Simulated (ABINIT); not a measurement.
# CsH (Pm-3m): a self-consistent loop beyond G0W0, cycle by cycle, part 4 of 5

Aim: iterate the self-energy on CsH (Pm-3m) and follow the gap from cycle to cycle.

ABINIT 10.8.3; LDA and many-body steps on it, plane waves. Known limits of the many-body steps: not at the basis limit; no spin-orbit coupling; coarse k mesh.

So far. Step 20 (Self-consistent COHSEX, cycle 6): Against the cycle before, the gap moves by −0.089 eV.

## (22) Screening, 4×4×4 mesh, 27 bands, screening to 87.1 eV

This step: RPA screening on LDA from quasiparticle energies and orbitals, plane waves, norm-conserving pseudopotentials.

Contents of run.abi:

```
acell 3*1.0 Angstrom
rprim 
  3.818408540000 0.000000000000 0.000000000000
  0.000000000000 3.818408540000 0.000000000000
  0.000000000000 0.000000000000 3.818408540000
ntypat 2
znucl 55 1
natom 2
typat 1 2
xred 
  0.000000000000 0.000000000000 0.000000000000
  0.500000000000 0.500000000000 0.500000000000
pp_dirpath "pseudos"
pseudos "Cs.upf, H.upf"
ecut 31
ngkpt 4 4 4
nshiftk 1
shiftk 0 0 0
kptopt 1
chksymbreak 0
istwfk *1
occopt 1
irdwfk 1
optdriver 3
nband 27
ecuteps 3.2
inclvkb 2
awtr 1
symchi 1
gwcalctyp 27
nfreqre 1
nfreqim 0
irdqps 1
nqptdm 9
qptdm 
  0.2500000000 0.0000000000 0.0000000000
  0.5000000000 0.0000000000 0.0000000000
  0.2500000000 0.2500000000 0.0000000000
  0.5000000000 0.2500000000 0.0000000000
  0.5000000000 0.5000000000 0.0000000000
  0.2500000000 0.2500000000 0.2500000000
  0.5000000000 0.2500000000 0.2500000000
  0.5000000000 0.5000000000 0.2500000000
  0.5000000000 0.5000000000 0.5000000000
indata_prefix "in"
outdata_prefix "out"
tmpdata_prefix "tmp"
```

Contents of mrgscr.stdin:

```
2
merged
q0_SCR
out_SCR
1
```

Launch:

```
$ OMP_NUM_THREADS=1 mpirun -n 4 abinit run.abi > log; mrgscr < mrgscr.stdin
```

The log of the run:

```text
.Version 10.8.3 of ABINIT. v10.8.2 released Aug 2026.

 Symmetries : space group Pm -3 m (#221); Bravais cP (primitive cubic)
[... echo of the input left out ...]
== DATASET  1 ==================================================================
-   mpi_nproc: 4, omp_nthreads: 1 (-1 if OMP is not activated)

--- !DatasetInfo
iteration_state: {dtset: 1, }
dimensions: {natom: 2, nkpt: 10, mband: 27, nsppol: 1, nspinor: 1, nspden: 1, mpw: 3136, }
cutoff_energies: {ecut:  31.0, pawecutdg:  -1.0, }
[...]
q-point number  1        q = ( 0.250000, 0.000000, 0.000000) [r.l.u.]
--------------------------------------------------------------------------------
[... chi0 elements left out ...]
  Average fulfillment of the sum rule on Im[epsilon] for q-point    2 :    113.24  [%]

--------------------------------------------------------------------------------
  q-point number  2        q = ( 0.500000, 0.000000, 0.000000) [r.l.u.]
--------------------------------------------------------------------------------
[... chi0 elements left out ...]
  Average fulfillment of the sum rule on Im[epsilon] for q-point    3 :     94.44  [%]

 [... 7 further q-points ...]
```

Wall time 3.9 s (4 MPI ranks of Intel Xeon Platinum 8488C (Sapphire Rapids), shared host); peak memory 0.42 GiB; 15 s of CPU time.

Numbers from this step:

| Item | Value |
| --- | --- |
| plasma frequency | 15.74 eV |
| plane waves in the screening matrix | 93 |

This screening reads the quasiparticle levels of the cycle before.

## (23) Self-consistent COHSEX, cycle 7

This step: self-consistent COHSEX on LDA, plane waves, norm-conserving pseudopotentials.

run.abi, as its differences from that of step 22:

```diff
@@ -23,14 +23,10 @@
 irdwfk 1
-optdriver 3
+optdriver 4
 nband 27
-ecuteps 3.2
-inclvkb 2
-awtr 1
-symchi 1
 gwcalctyp 27
-nfreqre 1
-nfreqim 0
-irdqps 1
-nqptdm 9
-qptdm 
+ecutsigx 31
+symsigma 0
+nkptgw 10
+kptgw 
+  0.0000000000 0.0000000000 0.0000000000
   0.2500000000 0.0000000000 0.0000000000
@@ -44,2 +40,17 @@
   0.5000000000 0.5000000000 0.5000000000
+bdgw 
+  1 11
+  1 11
+  1 11
+  1 11
+  1 11
+  1 11
+  1 11
+  1 11
+  1 11
+  1 11
+ecuteps 3.2
+irdscr 1
+irdqps 1
+rhoqpmix 0.3
 indata_prefix "in"
```

Launch:

```
$ OMP_NUM_THREADS=1 mpirun -n 4 abinit run.abi > log
```

The log of the run:

```text
.Version 10.8.3 of ABINIT. v10.8.2 released Aug 2026.

 Symmetries : space group Pm -3 m (#221); Bravais cP (primitive cubic)
[... echo of the input left out ...]
== DATASET  1 ==================================================================
-   mpi_nproc: 4, omp_nthreads: 1 (-1 if OMP is not activated)

--- !DatasetInfo
iteration_state: {dtset: 1, }
dimensions: {natom: 2, nkpt: 10, mband: 27, nsppol: 1, nspinor: 1, nspden: 1, mpw: 3136, }
cutoff_energies: {ecut:  31.0, pawecutdg:  -1.0, }
[...]
.  kptgw no:  3; Maximum DeltaE = (   0.032  -0.000) for band index:  5
[...]
.  kptgw no:  9; Maximum DeltaE = (   0.029   0.000) for band index:  5
.  kptgw no: 10; Maximum DeltaE = (   0.038  -0.000) for band index:  5

== END DATASET(S) ==============================================================
================================================================================

 -outvars: echo values of variables after computation  --------
           etotal      0.0000000000E+00
            nband          27
             nkpt          10
          spgroup         221
 [... the other variables as echoed above ...]

 Calculation completed.
```

The job ended after 20 s (4 MPI ranks; peak memory 0.95 GiB).

Numbers from this step:

```
quasiparticle gap on the mesh                         : 5.702 eV
gap of the density functional on the mesh             : 2.297 eV
k of the valence top                                  : 0.5, 0.5, 0.5
k of the conduction bottom                            : 0.5, 0, 0
least direct quasiparticle gap on the computed points : 5.908 eV
```

Against the cycle before, the gap moves by −0.055 eV.

## (24) Screening, 4×4×4 mesh, 27 bands, screening to 87.1 eV

This step: RPA screening on LDA, plane waves, norm-conserving pseudopotentials.

Contents of run.abi:

```
acell 3*1.0 Angstrom
rprim 
  3.818408540000 0.000000000000 0.000000000000
  0.000000000000 3.818408540000 0.000000000000
  0.000000000000 0.000000000000 3.818408540000
ntypat 2
znucl 55 1
natom 2
typat 1 2
xred 
  0.000000000000 0.000000000000 0.000000000000
  0.500000000000 0.500000000000 0.500000000000
pp_dirpath "pseudos"
pseudos "Cs.upf, H.upf"
ecut 31
ngkpt 4 4 4
nshiftk 1
shiftk 0 0 0
kptopt 1
chksymbreak 0
istwfk *1
occopt 1
irdwfk 1
optdriver 3
nband 27
ecuteps 3.2
inclvkb 2
awtr 1
symchi 1
gwcalctyp 27
nfreqre 1
nfreqim 0
mbpt_sciss 3.628 eV
nqptdm 1
qptdm 
  0 0 0
indata_prefix "in"
outdata_prefix "out"
tmpdata_prefix "tmp"
```

The log of the run:

```text
.Version 10.8.3 of ABINIT. v10.8.2 released Aug 2026.

 Symmetries : space group Pm -3 m (#221); Bravais cP (primitive cubic)
[... echo of the input left out ...]
== DATASET  1 ==================================================================
-   mpi_nproc: 4, omp_nthreads: 1 (-1 if OMP is not activated)

--- !DatasetInfo
iteration_state: {dtset: 1, }
dimensions: {natom: 2, nkpt: 10, mband: 27, nsppol: 1, nspinor: 1, nspden: 1, mpw: 3136, }
cutoff_energies: {ecut:  31.0, pawecutdg:  -1.0, }
[...]
[... chi0 elements left out ...]
 For q-point:  0.000010 0.000020 0.000030
  dielectric constant =   2.7561
  dielectric constant without local fields =   3.0324

  Average fulfillment of the sum rule on Im[epsilon] for q-point    1 :     62.31  [%]
[... wings left out ...]
== END DATASET(S) ==============================================================
================================================================================

 -outvars: echo values of variables after computation  --------
           etotal      0.0000000000E+00
            nband          27
             nkpt          10
          spgroup         221
 [... the other variables as echoed above ...]

 Calculation completed.
```

Elapsed: 2.5 s, on 4 MPI ranks; peak memory 0.13 GiB.

This step gave:

```yaml
eps_infinity_with_local_fields_on_this_mesh_along_the_program_s_q_direction: 2.756
the_same_without_local_fields: 3.032
plasma_frequency: 15.74 eV
plane_waves_in_the_screening_matrix: 93
```

This screening uses the functional's bands under a rigid shift, the mean opening of the cycle before.

## (25) Screening, 4×4×4 mesh, 27 bands, screening to 87.1 eV

This step: RPA screening on LDA from quasiparticle energies and orbitals, plane waves, norm-conserving pseudopotentials.

run.abi, as its differences from that of step 24:

```diff
@@ -32,6 +32,14 @@
 nfreqim 0
-mbpt_sciss 3.628 eV
-nqptdm 1
+irdqps 1
+nqptdm 9
 qptdm 
-  0 0 0
+  0.2500000000 0.0000000000 0.0000000000
+  0.5000000000 0.0000000000 0.0000000000
+  0.2500000000 0.2500000000 0.0000000000
+  0.5000000000 0.2500000000 0.0000000000
+  0.5000000000 0.5000000000 0.0000000000
+  0.2500000000 0.2500000000 0.2500000000
+  0.5000000000 0.2500000000 0.2500000000
+  0.5000000000 0.5000000000 0.2500000000
+  0.5000000000 0.5000000000 0.5000000000
 indata_prefix "in"
```

mrgscr.stdin is that of step 22.

Launch:

```
$ OMP_NUM_THREADS=1 mpirun -n 4 abinit run.abi > log; mrgscr < mrgscr.stdin
```

The log of the run:

```text
.Version 10.8.3 of ABINIT. v10.8.2 released Aug 2026.

 Symmetries : space group Pm -3 m (#221); Bravais cP (primitive cubic)
[... echo of the input left out ...]
== DATASET  1 ==================================================================
-   mpi_nproc: 4, omp_nthreads: 1 (-1 if OMP is not activated)

--- !DatasetInfo
iteration_state: {dtset: 1, }
dimensions: {natom: 2, nkpt: 10, mband: 27, nsppol: 1, nspinor: 1, nspden: 1, mpw: 3136, }
cutoff_energies: {ecut:  31.0, pawecutdg:  -1.0, }
[...]
q-point number  1        q = ( 0.250000, 0.000000, 0.000000) [r.l.u.]
--------------------------------------------------------------------------------
[... chi0 elements left out ...]
  Average fulfillment of the sum rule on Im[epsilon] for q-point    2 :    113.16  [%]

--------------------------------------------------------------------------------
  q-point number  2        q = ( 0.500000, 0.000000, 0.000000) [r.l.u.]
--------------------------------------------------------------------------------
[... chi0 elements left out ...]
  Average fulfillment of the sum rule on Im[epsilon] for q-point    3 :     94.39  [%]

 [... 7 further q-points ...]
```

Run time: 3.8 s. Hardware: 4 MPI ranks; peak memory 0.42 GiB.

This step gave:

```yaml
plasma_frequency: 15.74 eV
plane_waves_in_the_screening_matrix: 93
```

This screening reads the quasiparticle levels of the cycle before.

## (26) Self-consistent COHSEX, cycle 8

This step: self-consistent COHSEX on LDA, plane waves, norm-conserving pseudopotentials.

run.abi, as its differences from that of step 25:

```diff
@@ -23,14 +23,10 @@
 irdwfk 1
-optdriver 3
+optdriver 4
 nband 27
-ecuteps 3.2
-inclvkb 2
-awtr 1
-symchi 1
 gwcalctyp 27
-nfreqre 1
-nfreqim 0
-irdqps 1
-nqptdm 9
-qptdm 
+ecutsigx 31
+symsigma 0
+nkptgw 10
+kptgw 
+  0.0000000000 0.0000000000 0.0000000000
   0.2500000000 0.0000000000 0.0000000000
@@ -44,2 +40,17 @@
   0.5000000000 0.5000000000 0.5000000000
+bdgw 
+  1 11
+  1 11
+  1 11
+  1 11
+  1 11
+  1 11
+  1 11
+  1 11
+  1 11
+  1 11
+ecuteps 3.2
+irdscr 1
+irdqps 1
+rhoqpmix 0.3
 indata_prefix "in"
```

Launch:

```
$ OMP_NUM_THREADS=1 mpirun -n 4 abinit run.abi > log
```

The log of the run:

```text
.Version 10.8.3 of ABINIT. v10.8.2 released Aug 2026.

 Symmetries : space group Pm -3 m (#221); Bravais cP (primitive cubic)
[... echo of the input left out ...]
== DATASET  1 ==================================================================
-   mpi_nproc: 4, omp_nthreads: 1 (-1 if OMP is not activated)

--- !DatasetInfo
iteration_state: {dtset: 1, }
dimensions: {natom: 2, nkpt: 10, mband: 27, nsppol: 1, nspinor: 1, nspden: 1, mpw: 3136, }
cutoff_energies: {ecut:  31.0, pawecutdg:  -1.0, }
[...]
.  kptgw no:  3; Maximum DeltaE = (   0.015  -0.000) for band index:  1
[...]
.  kptgw no:  9; Maximum DeltaE = (   0.015  -0.000) for band index:  1
.  kptgw no: 10; Maximum DeltaE = (   0.017   0.000) for band index:  5

== END DATASET(S) ==============================================================
================================================================================

 -outvars: echo values of variables after computation  --------
           etotal      0.0000000000E+00
            nband          27
             nkpt          10
          spgroup         221
 [... the other variables as echoed above ...]

 Calculation completed.
```

Elapsed: 20 s, on 4 MPI ranks; peak memory 0.95 GiB; 77 s of CPU time.

Numbers from this step:

```yaml
quasiparticle_gap_on_the_mesh: 5.673 eV
gap_of_the_density_functional_on_the_mesh: 2.297 eV
k_of_the_valence_top: 0.5, 0.5, 0.5
k_of_the_conduction_bottom: 0.5, 0, 0
least_direct_quasiparticle_gap_on_the_computed_points: 5.879 eV
```

Against the cycle before, the gap moves by −0.029 eV.

## (27) Screening, 4×4×4 mesh, 27 bands, screening to 87.1 eV

This step: RPA screening on LDA, plane waves, norm-conserving pseudopotentials.

Contents of run.abi:

```
acell 3*1.0 Angstrom
rprim 
  3.818408540000 0.000000000000 0.000000000000
  0.000000000000 3.818408540000 0.000000000000
  0.000000000000 0.000000000000 3.818408540000
ntypat 2
znucl 55 1
natom 2
typat 1 2
xred 
  0.000000000000 0.000000000000 0.000000000000
  0.500000000000 0.500000000000 0.500000000000
pp_dirpath "pseudos"
pseudos "Cs.upf, H.upf"
ecut 31
ngkpt 4 4 4
nshiftk 1
shiftk 0 0 0
kptopt 1
chksymbreak 0
istwfk *1
occopt 1
irdwfk 1
optdriver 3
nband 27
ecuteps 3.2
inclvkb 2
awtr 1
symchi 1
gwcalctyp 27
nfreqre 1
nfreqim 0
mbpt_sciss 3.604 eV
nqptdm 1
qptdm 
  0 0 0
indata_prefix "in"
outdata_prefix "out"
tmpdata_prefix "tmp"
```

The log of the run:

```text
.Version 10.8.3 of ABINIT. v10.8.2 released Aug 2026.

 Symmetries : space group Pm -3 m (#221); Bravais cP (primitive cubic)
[... echo of the input left out ...]
== DATASET  1 ==================================================================
-   mpi_nproc: 4, omp_nthreads: 1 (-1 if OMP is not activated)

--- !DatasetInfo
iteration_state: {dtset: 1, }
dimensions: {natom: 2, nkpt: 10, mband: 27, nsppol: 1, nspinor: 1, nspden: 1, mpw: 3136, }
cutoff_energies: {ecut:  31.0, pawecutdg:  -1.0, }
[...]
[... chi0 elements left out ...]
 For q-point:  0.000010 0.000020 0.000030
  dielectric constant =   2.7601
  dielectric constant without local fields =   3.0373

  Average fulfillment of the sum rule on Im[epsilon] for q-point    1 :     62.24  [%]
[... wings left out ...]
== END DATASET(S) ==============================================================
================================================================================

 -outvars: echo values of variables after computation  --------
           etotal      0.0000000000E+00
            nband          27
             nkpt          10
          spgroup         221
 [... the other variables as echoed above ...]

 Calculation completed.
```

It took 2.4 s on 4 MPI ranks; peak memory 0.12 GiB; 8.8 s of CPU time.

This step gave:

* ε∞ with local fields, on this mesh, along the program's q direction: 2.760
* the same without local fields: 3.037
* plasma frequency: 15.74 eV
* plane waves in the screening matrix: 93

This screening uses the functional's bands under a rigid shift, the mean opening of the cycle before.

[end of part 4 of 5]

[Paths, hosts, dates, memory and timing lines, banners, echoed tables and standing remarks are left out of the program output.]

[Logs are printed without paths, hosts, clocks, repeated set-up lines and the standing remarks that a program may print on its own settings, such as how far it seeks lower states.]

[Runs of the session that timed out or met a known fault of the program may be left out.]

[Hosts, paths, dates, database ids (printed as entryN), source tags and the programs' standing remarks are cut or masked in the printed files.]

[G0W0 gaps are taken among the corrected bands and points alone; a level outside them can change the order at an edge.]

[Where the unnamed code stands beside ABINIT at settings called matched, ABINIT's density can come from a denser mesh and the files from another edition; pairs whose starting gaps differed by over 0.03 eV were left out, so agreement reads better than it is.]
